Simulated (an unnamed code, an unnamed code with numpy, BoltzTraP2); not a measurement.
# Strain and the band edges of Al2BiP (invented, CuAu-ordered zincblende type), part 2 of 2

Wanted: volume and shear deformation potentials of Al2BiP (invented, CuAu-ordered zincblende type), with elastic constants from the same runs. The cell was relaxed beforehand at this level; its volume lies 7.5 % over that of the starting entry.

unnamed code; DFT PBE, scalar-relativistic, plane waves, PAW.

So far. Step 5 (Strained cell: uniform, -0.5 %): The pressure is 0.87 GPa.

### 9. Strained cell: along z, -0.5 %

The same strain reversed: the difference of the two runs gives the linear term.

The cell differs from the one that the last finished run ended in (c 6.020 → 5.960 Å).

File input.yaml:

```yaml
crystal:
  lattice:
    - [4.1930675053, 0.0, 0.0]
    - [0.0, 4.1930675053, 0.0]
    - [0.0, 0.0, 5.9604795334]
  atoms:
    - { symbol: P, position: [0.0, 0.0, 0.0] }
    - { symbol: Bi, position: [0.5, 0.5, 0.5] }
    - { symbol: Al, position: [0.0, 0.5, 0.2151478157] }
    - { symbol: Al, position: [0.5, 0.0, 0.7848521843] }
kpoints:
  mp_grid: { grid: [8, 8, 6] }
hamiltonian:
  xc: pbe
scf:
  occupations: { method: gaussian, width: 0.01 }
  n_extra_bands: 8
output:
  forces: true
  stress: true
  eigenvalues: true
  eigenstates:
    kpoints:
      - [0.0, 0.0, 0.0]
      - [0.5, 0.5, 0.0]
      - [0.0, 0.5, 0.5]
      - [0.5, 0.0, 0.5]
      - [0.0, 0.0, 0.0]
  write_potential: true
  volumetric_format: npy
relax:
  adjacent_minimum: "off"
  f_tol: 0.002
  max_steps: 30
```

On the command line:

```console
dft run input.yaml --threads 2 --pin off --max-ram 5120MiB --backend cpu --events-out ev --progress --plain --runs-dir out
```

Numbers of over 12 decimals in the logs are rounded to 6 here.

Output:

```text
[...]
Crystal: 4 atoms, lattice volume = 104.796 Å³
Basis set: ecut = 420 eV, 2007 PW (Γ), exchange–correlation on 60×60×80 points (8 copies of the dense FFT grid, shifted against one another)
Bands: 21, of which v1, the nominal top of the filled ones, is band 13 counted from 1 (12 counted from 0)
Symmetry: 8 space group operations
[...]
k-point 59: bands = [... 9 lower, 2.9606, 2.9606, 3.1138, 3.2118, 9.8490, 10.1737, 10.6123, 10.6123, ... 4 higher]
--- Relaxed structure (3 steps of the walk, 3 accepted, 0 SCFs on fresh bases) ---
  F+E_penalty+E_count = -14227.91354627 eV   max|allowed force component| = 2.500e-5 eV/Å
  atoms:
    - { symbol: P, position: [0, 0.0, 0.0] }
    - { symbol: Bi, position: [0.5, 0.5, 0.500000] }
    - { symbol: Al, position: [0, 0.5, 0.214968] }
    - { symbol: Al, position: [0.5, 0.0, 0.785032] }
[key lines of the parts left out:]
SCF converged after 3 iterations
Free energy (F): -14227.913546 eV
Fermi energy:    6.373029 eV
P = ⅓ Tr σ = 0.2833 GPa (2.833 kbar)
```

Elapsed: 17 s, on 2 threads of Arm Neoverse V2, shared host; peak memory 0.41 GiB.

From the run's Fermi level; bands 1 to 13 are filled. Levels at the listed points:

```csv
k1,k2,k3,band 11 (eV),band 12 (eV),band 13 (eV),band 14 (eV),band 15 (eV),band 16 (eV)
0,0,0,-0.5571,-0.0545,-0.0545,0.0539,1.085,1.434
0.5,0.5,0,-2.552,-2.552,-2.198,0.0916,1.416,1.416
0,0.5,0.5,-1.405,-1.295,-0.2011,0.6904,1.156,3.284
0.5,0,0.5,-1.405,-1.295,-0.2011,0.6904,1.156,3.284
0,0,0,-0.5571,-0.0545,-0.0545,0.0539,1.085,1.434
```

### 10. Deformation potentials

Levels of different cells share no zero. Differences between bands need none; single edges are taken against the potential at the nuclei and a deep semicore band.

This step: DFT PBE, scalar-relativistic, plane waves, PAW (unnamed code with numpy post-processing).

This step gave:

| Quantity | Value |
| --- | --- |
| modulus for uniform scaling (Voigt) | 56 GPa |
| conduction volume potential | -3.219 eV, from the deepest semicore band |
| valence volume potential | -1.175 eV, from the deepest semicore band |
| longitudinal constants | 107, 107, 86.1 GPa, along x, y and z of the run's Cartesian frame, ions relaxed |
| effective acoustic potentials | 3.07, 3.77 eV, electrons and holes, as the scattering model takes them: the volume part, with a shear part where a uniaxial potential or b and d were obtained; below cubic symmetry the r.m.s. over the strain directions that were run, each counted once |
| bulk modulus | 56 GPa |
| volume deformation potential of the gap | -2.044 eV, dE_gap/dlnV |
| pressure coefficient of the gap | 36.7 meV/GPa |

Central differences at +-0.005; hydro per unit volume strain; mean over a degenerate set; potential at the nuclei: smooth potential under a Gaussian of 0.2 Å, mean over atoms; neither reference gives absolute potentials. Deformation, by row:

```csv
strain,band,point,kx (Å⁻¹),ky (Å⁻¹),kz (Å⁻¹),"dE/d(strain), from the electrostatic potential at the nuclei (eV)",the same from the deepest semicore band (eV),lowest branch less the mean (eV),highest branch less the mean (eV)
hydro,conduction,Γ,0,0,0,-2.403,-3.219,-,-
hydro,conduction,M,-0.749,-0.749,0,2.516,1.7,-,-
hydro,conduction,R,0,-0.749,-0.524,-2.41,-3.226,-,-
hydro,valence,Γ,0,0,0,-0.358,-1.175,0,0
xx,conduction,Γ,0,0,0,-3.101,-3.708,-,-
xx,conduction,M,-0.749,-0.749,0,3.17,2.564,-,-
xx,conduction,R,0,-0.749,-0.524,-8.361,-8.967,-,-
xx,conduction,R,-0.749,0,-0.524,1.704,1.097,-,-
xx,valence,Γ,0,0,0,-1.606,-2.213,-4.765,4.765
zz,conduction,Γ,0,0,0,-1.021,-2.255,-,-
zz,conduction,M,-0.749,-0.749,0,1.188,-0.047,-,-
zz,conduction,R,0,-0.749,-0.524,-0.588,-1.823,-,-
zz,valence,Γ,0,0,0,2.132,0.898,0,0
```

One per cent more volume, by uniform scaling, moves the gap of 0.09 eV by -20 meV.

### 11. Outcome

* modulus for uniform scaling (Voigt): 56 GPa
* conduction volume potential: -3.219 eV, from the deepest semicore band
* valence volume potential: -1.175 eV, from the deepest semicore band
* longitudinal constants: 107, 107, 86.1 GPa, along x, y and z of the run's Cartesian frame, ions relaxed
* effective acoustic potentials: 3.07, 3.77 eV, electrons and holes, as the scattering model takes them: the volume part, with a shear part where a uniaxial potential or b and d were obtained; below cubic symmetry the r.m.s. over the strain directions that were run, each counted once
* bulk modulus: 56 GPa
* volume deformation potential of the gap: -2.044 eV, dE_gap/dlnV
* pressure coefficient of the gap: 36.7 meV/GPa

The gap changes by -2.04 eV per unit of uniform volume strain, and by 37 meV per GPa of hydrostatic pressure. Uniform shrinking of the cell opens the gap. Differences between bands need no reference. Shifts of a single edge depend on the reference, and neither one used here is absolute. The order of the valleys is fragile: by their volume potentials in PBE the M valley drops below the Γ valley at a volume change of about -1.0 %, while the starting entry lies at -7.0 %, beyond that point. Spin–orbit coupling is left out, which can shift and split bands of the heavier elements. The structure was built on a prototype and is not known to exist; its stability against other structures was not tested. The gap is so small that the bands are nearly linear at the steps used, so light masses are not given.

[Launcher and loader lines and one remark on files are left out of these logs.]

[Logs are printed without paths, hosts, clocks, repeated set-up lines and the standing remarks that a program may print on its own settings, such as how far it seeks lower states.]

[Hosts, paths, dates, database ids (printed as entryN), source tags and the programs' standing remarks are cut or masked in the printed files.]
